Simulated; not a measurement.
# Simulated STM of Cu(110)-(2x1)-O added row, part 2 of 3

What would an STM show on Cu(110)-(2x1)-O added row at several biases?

Plane-wave DFT, PBE-D3(BJ), built-in PAW (the session's first sound run).

So far, work function, upper face (eV): step 2 (relaxing the slab) 4.76.

## 3. Band densities for the images

This step: plane-wave DFT, PBE-D3(BJ), built-in PAW; Tersoff-Hamann images.

In the Tersoff-Hamann model the current follows the density of the states between the Fermi level and the bias, at the tip's place. That density is a faint tail, so the mesh is dense, empty bands are added and converged tightly, and narrow windows give the spectrum.

input.yaml reads:

```yaml
crystal:
  lattice:
    - [3.61, 0.0, 0.0]
    - [0.0, 5.1053109602, 0.0]
    - [0.0, 0.0, 22.2053109602]
  atoms:
    - { symbol: Cu, position: [0.0, 0.0, 0.3827913068] }
    - { symbol: Cu, position: [0.0, 0.5, 0.3827913068] }
    - { symbol: Cu, position: [0.5, 0.25, 0.4402697966] }
    - { symbol: Cu, position: [0.5, 0.75, 0.4402697966] }
    - { symbol: Cu, position: [0.0, 0.0, 0.4962216076] }
    - { symbol: Cu, position: [0.0, 0.5, 0.4981333262] }
    - { symbol: Cu, position: [0.5, 0.2565365625, 0.5528883008] }
    - { symbol: Cu, position: [0.5, 0.7434634375, 0.5528883008] }
    - { symbol: Cu, position: [0.0, 0.0, 0.6142922996] }
    - { symbol: O, position: [0.5, 0.0, 0.623564174] }
kpoints:
  mp_grid: { grid: [16, 12, 1] }
hamiltonian:
  xc: pbe
  dispersion: d3bj
scf:
  occupations: { method: fermi_dirac, width: 0.05 }
  convergence: { dr2_threshold: 1.0e-09 }
  n_extra_bands: 22
efield:
  axis: 3
  dipole_correction: true
  ramp_position: 0.97
  ramp_width: 0.06
output:
  band_densities:
    - { e_range: [-0.05, 0] }
    - { e_range: [-0.4, 0] }
    - { e_range: [-1.2, 0] }
    - { e_range: [0, 0.05] }
    - { e_range: [0, 0.4] }
    - { e_range: [0, 1.2] }
    - { e_range: [-2.0, -1.8] }
    - { e_range: [-1.8, -1.6] }
    - { e_range: [-1.6, -1.4] }
    - { e_range: [-1.4, -1.2] }
    - { e_range: [-1.2, -1.0] }
    - { e_range: [-1.0, -0.8] }
    - { e_range: [-0.8, -0.6] }
    - { e_range: [-0.6, -0.4] }
    - { e_range: [-0.4, -0.2] }
    - { e_range: [-0.2, 0.0] }
    - { e_range: [0.0, 0.2] }
    - { e_range: [0.2, 0.4] }
    - { e_range: [0.4, 0.6] }
    - { e_range: [0.6, 0.8] }
    - { e_range: [0.8, 1.0] }
    - { e_range: [1.0, 1.2] }
    - { e_range: [1.2, 1.4] }
    - { e_range: [1.4, 1.6] }
    - { e_range: [1.6, 1.8] }
    - { e_range: [1.8, 2.0] }
  band_residual_tolerance: 0.0001
  dos: { projected: true, e_range: [-5, 4] }
  write_potential: true
  write_density: true
  volumetric_format: npy
```

Launch:

```
$ dft run input.yaml --threads 4 --pin off --max-ram 6144MiB --backend cpu --events-out ev --progress --plain --runs-dir out
```

Numbers of over 12 decimals in the logs are rounded to 6 here.

Log:

```text
[...]
Crystal: 10 atoms, lattice volume = 409.248 Å³
Basis set: ecut = 420 eV, 7979 PW (Γ)
Bands: 111, of which v1, the nominal top of the filled ones, is band 89 counted from 1 (88 counted from 0)
Symmetry: 4 space group operations
[...]
k-points: 63 of 192
[...]
SCF iter   1: F=—  HF=-60193.189304 eV  |F-HF|=—  |Δ(HF+E_count)|=         —  Δρ=3.68e-3  dr2=2.09e-1  ethr=1.77e-3  p=-0.065 e·Å  D=-2.89e-2 V/Å  ΔV_dip=0.64 eV  dr2_dipole=6.74e-2  V_vac-E_F(+/−)=4.82/4.18 eV  ⟨swp⟩=7.8  Hψ=31321  notcnv=0  defer=463
[...]
SCF iter  13: F=-60193.186582 eV  HF=-60193.186582 eV  |F-HF|=2.71e-9  |Δ(HF+E_count)|=   1.51e-8  Δρ=3.25e-7  dr2=2.93e-10  ethr=1.00e-12  p=-0.041 e·Å  D=-1.79e-2 V/Å  ΔV_dip=0.40 eV  dr2_dipole=1.03e-12  V_vac-E_F(+/−)=4.75/4.35 eV  ⟨swp⟩=19.8  Hψ=33778  notcnv=0
the search or the solves at the SCF's close seem to have found levels that the self-consistency loop had missed (the run counts 1). By its estimate they hold under 1e-12 electrons; where the run keeps them, the occupations were computed again with them
SCF 1 converged in 13 iterations: F = -60193.186582 eV  dr2 = 2.93e-10
[...]
SCF converged after 13 iterations
Free energy (F): -60193.186582 eV
[...]
Internal energy: -60193.162271 eV  (E = F + TS)
E sigma→0 (E₀):  -60193.174427 eV
Entropy (-TS):   -0.024312 eV (-2.431 meV/atom)
Fermi energy:    1.243554 eV
Dipole field:    D = -0.017945 V/Å  (p = -0.040585 e·Å, saw-weighted, corrected)
Work function:   Φ+ = 4.7518 eV   Φ− = 4.3534 eV
[...]
--- Band table (eV; the first three rows and the last of 63) ---
  k-point 0: bands = [... 85 lower, -0.0731, 0.0266, 1.0911, 1.2860, 1.6466, 2.5984, 3.0026, 3.4599, ... 18 higher]
  k-point 1: bands = [... 85 lower, -0.0856, 0.0151, 0.7264, 1.2820, 1.9394, 2.4130, 3.3105, 3.6038, ... 18 higher]
  k-point 2: bands = [... 85 lower, -0.0836, -0.0157, 0.3179, 1.1409, 1.7813, 3.1137, 3.5205, 3.8191, ... 18 higher]
  k-point 62: bands = [... 85 lower, 0.2694, 0.4557, 0.5258, 0.8569, 1.7750, 2.2095, 2.2914, 2.7659, ... 18 higher]
--- Band densities, each state counted as filled ---
  window                                       electrons  max residual (eV)  cut levels
  e_range: [-0.05, 0]                           0.104167             1.4e-6           0
  e_range: [-0.4, 0]                            1.104167             1.5e-6           0
  e_range: [-1.2, 0]                            5.458333             2.2e-6           0
  e_range: [0, 0.05]                            0.166667             8.2e-6           0
  e_range: [0, 0.4]                             1.229167             4.0e-5           0
  e_range: [0, 1.2]                             3.656250             4.0e-5           0
  e_range: [-2, -1.8]                           6.822917             1.2e-6           0
  e_range: [-1.8, -1.6]                         9.208333             1.5e-6           0
  e_range: [-1.6, -1.4]                         7.385417             1.1e-6           0
  e_range: [-1.4, -1.2]                         2.479167             1.4e-6           0
  e_range: [-1.2, -1]                           1.666667             2.2e-6           0
  e_range: [-1, -0.8]                           1.125000             7.9e-7           0
  e_range: [-0.8, -0.6]                         0.739583             1.8e-6           0
  e_range: [-0.6, -0.4]                         0.822917             1.3e-6           0
  e_range: [-0.4, -0.2]                         0.468750             1.3e-6           0
  e_range: [-0.2, 0]                            0.635417             1.5e-6           0
  e_range: [0, 0.2]                             0.687500             3.1e-5           0
  e_range: [0.2, 0.4]                           0.541667             4.0e-5           0
  e_range: [0.4, 0.6]                           0.510417             3.4e-5           0
  e_range: [0.6, 0.8]                           0.739583             3.9e-5           0
  e_range: [0.8, 1]                             0.552083             3.3e-5           0
  e_range: [1, 1.2]                             0.625000             2.8e-5           0
  e_range: [1.2, 1.4]                           0.552083             3.1e-5           0
  e_range: [1.4, 1.6]                           0.552083             3.1e-5           0
  e_range: [1.6, 1.8]                           0.552083             3.5e-5           0
  e_range: [1.8, 2]                             0.625000             2.0e-5           0
```

It took 99 s on 4 threads of Intel Xeon 6975P-C (Granite Rapids), shared host; peak memory 3.1 GiB; 6.3 min of CPU time.

Reading the cycles: dr2 is the Hartree energy of the density residual (eV), the measure of convergence; HF is the Harris–Foulkes estimate of the energy, which meets the free energy F at convergence.

Numbers from this step:

```yaml
energy_at_zero_smearing: -60193.1744 eV
work_function_upper_face: 4.752 eV
work_function_lower_face: 4.353 eV
dipole_along_the_normal: -0.04059 e·Å
decay_constant_at_minus_0p05_v: 1.122 Å⁻¹
decay_constant_at_minus_0p4_v: 1.283 Å⁻¹
decay_constant_at_minus_1p2_v: 1.395 Å⁻¹
decay_constant_at_plus_0p05_v: 1.265 Å⁻¹
decay_constant_at_plus_0p4_v: 1.240 Å⁻¹
decay_constant_at_plus_1p2_v: 1.129 Å⁻¹
step_between_the_vacuum_levels: 0.3984 eV
```

Tip height over the top atom over a1 and a2. Constant current at the density 4.794e-07 e/Å^3, sample bias +0.05 V.

Ten even steps from '_' (2.96 Å) to '@' (3.82 Å):
```
@@@@@@@@@@%%%%##**++++========++++**##%%%%@@@@@@@@
@@@@@@@@%%%%####**++====----====++**####%%%%@@@@@@
@@@@%%%%%%####**++++==--------==++++**####%%%%%%@@
%%%%%%######**++++==----::::----==++++**######%%%%
########****++++==--::::....::::--==++++****######
********++++====--::::........::::--====++++******
++++++++====----::....________....::----====++++++
==========----::::..____________..::::----========
========----::::....____________....::::----======
==========----::::..____________..::::----========
++++++++====----::....________....::----====++++++
********++++====--::::........::::--====++++******
########****++++==--::::....::::--==++++****######
%%%%%%######**++++==----::::----==++++**######%%%%
@@@@%%%%%%####**++++==--------==++++**####%%%%%%@@
@@@@@@@@%%%%####**++====----====++**####%%%%@@@@@@
@@@@@@@@@@%%%%##**++++========++++**##%%%%@@@@@@@@
@@@@@@@@@@%%%%##****++========++****##%%%%@@@@@@@@
```
Columns: a1 from 0 to 0.96; rows upwards: a2 from 0 to 0.944.

Tip height over the top atom over a1 and a2. Constant current at the density 2.432e-06 e/Å^3, sample bias +0.4 V.

Ten even steps from '_' (3.09 Å) to '@' (3.80 Å):
```
@@@@@@@@@@%%####**++====----====++**####%%@@@@@@@@
@@@@@@@@%%%%##****++==--------==++****##%%%%@@@@@@
%%%%%%%%%%##****++==------------==++****##%%%%%%%%
%%%%######****++==----::::::::----==++****######%%
##********++++==----::........::----==++++********
++++++++++====--::::....____....::::--====++++++++
==========----::::....________....::::----========
====------::::::....____________....::::::------==
----------::::....________________....::::--------
====------::::::....____________....::::::------==
==========----::::....________....::::----========
++++++++++====--::::....____....::::--====++++++++
##********++++==----::........::----==++++********
%%%%######****++==----::::::::----==++****######%%
%%%%%%%%%%##****++==------------==++****##%%%%%%%%
@@@@@@@@%%%%##****++==--------==++****##%%%%@@@@@@
@@@@@@@@@@%%####**++====----====++**####%%@@@@@@@@
@@@@@@@@@@%%%%##**++++========++++**##%%%%@@@@@@@@
```
Columns: a1 from 0 to 0.96; rows upwards: a2 from 0 to 0.944.

Tip height over the top atom over a1 and a2. Constant current at the density 1.247e-07 e/Å^3, sample bias -0.05 V.

Ten even steps from '0' (3.482 Å) to '9' (3.515 Å):
```
9998888888999999888888899
9988877777777777777778889
8887766554444444455667788
8876654332221122233456678
7776543321000000123345677
7666543211000000112345666
6665543221000000122345566
6665543321110011123345566
6665543322111111223345566
6665543321110011123345566
6665543221000000122345566
7666543211000000112345666
7776543321000000123345677
8876654332221122233456678
8887766554444444455667788
9988877777777777777778889
9998888888999999888888899
9999888999999999999888999
```
Columns: a1 from 0 to 0.96; rows upwards: a2 from 0 to 0.944.

Tip height over the top atom over a1 and a2. Constant current at the density 2.717e-06 e/Å^3, sample bias -1.2 V.

Values in Å, 12 rows by 16 columns, each cell a mean:
```
3.65 3.65 3.65 3.65 3.65 3.66 3.67 3.67 3.67 3.67 3.67 3.66 3.65 3.65 3.65 3.65
3.60 3.60 3.60 3.60 3.60 3.61 3.61 3.62 3.62 3.62 3.61 3.60 3.60 3.60 3.60 3.60
3.49 3.49 3.49 3.49 3.49 3.49 3.50 3.50 3.50 3.50 3.50 3.49 3.49 3.49 3.49 3.49
3.38 3.38 3.37 3.37 3.37 3.37 3.37 3.37 3.37 3.37 3.37 3.37 3.37 3.37 3.37 3.38
3.22 3.22 3.22 3.21 3.20 3.20 3.20 3.20 3.20 3.20 3.20 3.20 3.21 3.21 3.22 3.22
3.15 3.15 3.14 3.13 3.13 3.12 3.12 3.12 3.12 3.12 3.12 3.12 3.13 3.14 3.14 3.15
3.20 3.19 3.19 3.18 3.18 3.17 3.17 3.17 3.17 3.17 3.17 3.17 3.18 3.18 3.19 3.20
3.31 3.31 3.31 3.30 3.30 3.30 3.30 3.30 3.30 3.30 3.30 3.30 3.30 3.30 3.31 3.31
3.47 3.47 3.46 3.46 3.46 3.46 3.47 3.47 3.47 3.47 3.47 3.46 3.46 3.46 3.46 3.47
3.56 3.56 3.56 3.56 3.56 3.57 3.57 3.58 3.58 3.58 3.57 3.57 3.56 3.56 3.56 3.56
3.64 3.64 3.64 3.64 3.64 3.65 3.66 3.66 3.66 3.66 3.66 3.65 3.64 3.64 3.64 3.64
3.66 3.66 3.66 3.66 3.67 3.68 3.68 3.69 3.69 3.69 3.68 3.67 3.67 3.66 3.66 3.66
```
Columns: a1 from 0 to 0.96; rows upwards: a2 from 0 to 0.944.

Density over a1 and a2. Constant height 3.5 Å over the top atom, sample bias +0.05 V.

Ten even steps from '_' (0.16 × 1e-6 e/Å³) to '@' (1.20 × 1e-6 e/Å³):
```
@@@@@@%%##**++==--::::........::::--==++**##%%@@@@
%%%%%%##****++==--::............::--==++****##%%%%
####****++++==--::::....____....::::--==++++****##
++++++++====--::::....________....::::--====++++++
======------::::....____________....::::------====
------::::::......________________......::::::----
::::::::........____________________........::::::
::............________________________............
............____________________________..........
::............________________________............
::::::::........____________________........::::::
------::::::......________________......::::::----
======------::::....____________....::::------====
++++++++====--::::....________....::::--====++++++
####****++++==--::::....____....::::--==++++****##
%%%%%%##****++==--::............::--==++****##%%%%
@@@@@@%%##**++==--::::........::::--==++**##%%@@@@
@@@@@@%%##**++==--::::........::::--==++**##%%@@@@
```
Columns: a1 from 0 to 0.96; rows upwards: a2 from 0 to 0.944.

Local density of states 4 A over the top atom against energy, zero at the Fermi level; values in e/(Å³ eV):

```tsv
energy (eV)	mean over the cell	over O (atom 10)	over Cu (atom 9)
-1.90	1.6e-6	1.8e-6	3.3e-6
-1.70	1.4e-6	2.2e-6	2.6e-6
-1.50	2.1e-6	2.7e-6	4.3e-6
-1.30	1.6e-6	2.0e-6	3.7e-6
-1.10	7.6e-7	1.1e-6	1.2e-6
-0.90	5.5e-7	1.4e-6	4.8e-7
-0.70	2.3e-7	3.6e-7	4.1e-7
-0.50	5.7e-7	1.0e-6	9.8e-7
-0.30	3.2e-7	6.3e-7	4.8e-7
-0.10	8.9e-7	8.9e-7	1.5e-6
-0.03	8.1e-7	8.4e-7	8.3e-7
0.03	2.7e-6	1.8e-6	5.8e-6
0.10	1.8e-6	1.5e-6	3.1e-6
0.30	1.7e-6	1.2e-6	3.8e-6
0.50	2.5e-6	3.2e-6	3.3e-6
0.70	5.2e-6	6.9e-6	7.4e-6
0.90	2.9e-6	3.4e-6	5.3e-6
1.10	3.3e-6	4.5e-6	5.2e-6
1.30	2.2e-6	2.7e-6	3.3e-6
1.50	2.7e-6	4.3e-6	5.1e-6
1.70	4.4e-6	7.3e-6	8.2e-6
1.90	3.4e-6	4.8e-6	5.6e-6
```

States from 0 to 0.05 eV. Planar mean of the window's density against height over the top atom:

```tsv
height over the top atom (Å)	planar mean of the window's density (e/Å³)
1.50	8.7e-5
1.75	4.6e-5
2.00	2.4e-5
2.25	1.2e-5
2.50	6.4e-6
2.75	3.4e-6
3.00	1.7e-6
3.25	9.1e-7
3.50	4.8e-7
3.75	2.5e-7
4.00	1.3e-7
4.25	7.1e-8
4.50	3.8e-8
4.75	2.1e-8
5.00	1.1e-8
5.25	6.1e-9
5.50	3.4e-9
5.75	1.9e-9
6.00	1.1e-9
6.25	6.1e-10
6.50	3.6e-10
6.75	2.2e-10
```

Projected DOS per atom over height of the atomic layer and energy from the Fermi level. Layers: Cu2 Cu2 Cu2 Cu2 CuO from below.

Ten even steps from '_' (0.04 states/eV) to '@' (6.96 states/eV), each cell a mean:
```
__________
__________
__________
__________
__________
__________
__________
__________
__________
__________
__________
________..
..____....
@@++++==..
##--==++::
++--======
++++++++--
::==----..
..==----__
__--==::__
__::::____
__________
```
Columns: height of the atomic layer (Å) from 8.5 to 13.7 (not evenly spaced); rows upwards: energy from the Fermi level (eV) from -4.97 to 3.92.

Band density in the cb plane at fractional x = 0.500, with atoms of Cu and O within 0.2 Å of it.

Ten steps, logarithmic in the rise over the least value, from '0' (0.00 × 1e-2 Å⁻³) to '9' (1.36 × 1e-2 Å⁻³), each cell a mean:
```
00011222223444433332158852000000000000000000
00011222234543332244235531000000000000000000
00011222246874333687532210000000000000000000
00011222346986334798642100000000000000000000
00011122334665335676543210000000000000000000
00011122334443224545543210000000000000000000
00001122334443113455543210000000000000000000
00011122334443223455543210000000000000000000
00011122334554224554553210000000000000000000
00011222335885335797643100000000000000000000
00011222346985334798532110000000000000000000
00011222235663332366324421000000000000000000
00011222223444433233147741000000000000000000
00112222223444443332157752000000000000000000
```
Columns run along c (16.0 Å, from fractional 0.26 to 0.98 of the cell), rows up along b (5.1 Å). Atoms in or near the plane, at fractional coordinates: Cu at (0.44, 0.25), Cu at (0.44, 0.75), Cu at (0.55, 0.26), Cu at (0.55, 0.74), O at (0.62, 0.00).

Band density in the cb plane at fractional x = 0.500, with atoms of Cu and O within 0.2 Å of it.

Ten steps, logarithmic in the rise over the least value, from '0' (0.00 Å⁻³) to '9' (0.21 Å⁻³), each cell a mean:
```
00001222222222222111267763100000000000000000
00001122223432221234234432000000000000000000
00001122235873222588411110000000000000000000
00001122235884223798421000000000000000000000
00000122223553234675421000000000000000000000
00000112222222123432321000000000000000000000
00000112222221112223321000000000000000000000
00000112222221112322321000000000000000000000
00000112223333224553321000000000000000000000
00001122224774234797421000000000000000000000
00001122235883223698411000000000000000000000
00001122234652221366323321000000000000000000
00001122222222221122156652100000000000000000
00001222222222222110378873100000000000000000
```
Columns run along c (16.0 Å, from fractional 0.26 to 0.98 of the cell), rows up along b (5.1 Å). Atoms in or near the plane, at fractional coordinates: Cu at (0.44, 0.25), Cu at (0.44, 0.75), Cu at (0.55, 0.26), Cu at (0.55, 0.74), O at (0.62, 0.00).

Band density in the cb plane at fractional x = 0.500, with atoms of Cu and O within 0.2 Å of it.

Ten steps, logarithmic in the rise over the least value, from '0' (0.0 Å⁻³) to '9' (1.3 Å⁻³), each cell a mean:
```
00000011111111110111268863100000000000000000
00000011123332111244235642000000000000000000
00000011125762112588412221000000000000000000
00000011124873124798411100000000000000000000
00000011113552124675310000000000000000000000
00000011111221122332210000000000000000000000
00000011111111112211110000000000000000000000
00000011111111112221110000000000000000000000
00000011112332123554210000000000000000000000
00000011114773124797310000000000000000000000
00000011125873113698411110000000000000000000
00000011124552111366324431000000000000000000
00000011112221110121257752100000000000000000
00000011111111111000378873100000000000000000
```
Columns run along c (16.0 Å, from fractional 0.26 to 0.98 of the cell), rows up along b (5.1 Å). Atoms in or near the plane, at fractional coordinates: Cu at (0.44, 0.25), Cu at (0.44, 0.75), Cu at (0.55, 0.26), Cu at (0.55, 0.74), O at (0.62, 0.00).

By hand: a state at energy E under a flat barrier decays with κ = 0.512 √(barrier in eV) Å⁻¹. For the window at +0.05 V the mean barrier is 4.75 − (+0.03) = 4.73 eV, so κ = 1.11 Å⁻¹ for states at the zone centre; the fit gives 1.26 Å⁻¹. It is larger, as for states with momentum along the surface, which decay faster.

Over the biases and setpoints the corrugation runs from 0.033 to 0.86 Å.

(Part 2 of 3 ends here.)

[Logs are printed without paths, hosts, clocks, repeated set-up lines and the standing remarks that a program may print on its own settings, such as how far it seeks lower states.]

[Hosts, paths, dates, database ids (printed as entryN), source tags and the programs' standing remarks are cut or masked in the printed files.]
